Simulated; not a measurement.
Rows from a G0W0 calculation on GaS/GaS (GaSe type multilayer) (G0W0 on PBE, plane waves, PAW; PAW set soft_1; 6×6×1 mesh, 712 empty bands, screening to 70 eV, PAW set soft_1 files), in eV. Spin-orbit coupling is left out.

```csv
row,k,band,start,Σx,Σc at the solution,Vxc
A,Γ,c1,-3.780,-10.273,-3.488,-14.512
B,"(0.000, -0.500, 0.000)",c1,-3.868,-8.206,-3.301,-11.920
C,"(0.000, -0.500, 0.000)",v1,-7.346,-16.112,1.735,-13.662
D,Γ,v1,-5.976,-16.825,1.491,-14.757
E,"(0.000, -0.500, 0.000)",c2,-3.710,-8.928,-3.443,-13.012
F,Γ,c2,-3.410,-10.451,-3.567,-14.832
```

Work out each quasiparticle level and how far it moved.

The quasiparticle equation reads E = start + Σx + Σc(E) − Vxc.

| row | E (eV) | shift (eV) |
| --- | --- | --- |
| A | -3.028 | +0.752 |
| B | -3.455 | +0.413 |
| C | -8.061 | −0.715 |
| D | -6.553 | −0.577 |
| E | -3.070 | +0.640 |
| F | -2.596 | +0.814 |

The gap over the computed points goes from 2.11 eV to 3.10 eV.

Limits: not at the basis limit; coarse mesh for a sheet; no spin-orbit coupling.

The run (G0W0, PBE, GaS, 8 atoms, k-mesh 6×6×1, cutoff 420 eV, 712 empty bands, screening cutoff 70 eV, contour deformation) took 55 s on 1 × NVIDIA H100 80GB HBM3 (shared by up to 6 runs) with 3 threads of AMD EPYC 7R13 (Zen 3), shared host.

[Paths, hosts, dates, memory and timing lines, banners, echoed tables and standing remarks are left out of the program output.]

[Logs are printed without paths, hosts, clocks, repeated set-up lines and the standing remarks that a program may print on its own settings, such as how far it seeks lower states.]

[Runs of the session that timed out or met a known fault of the program may be left out.]

[Cells called generated may have been cut or substituted from an entry of the Crystallography Open Database or the Materials Project.]

[Hosts, paths, dates, database ids (printed as entryN), source tags and the programs' standing remarks are cut or masked in the printed files.]
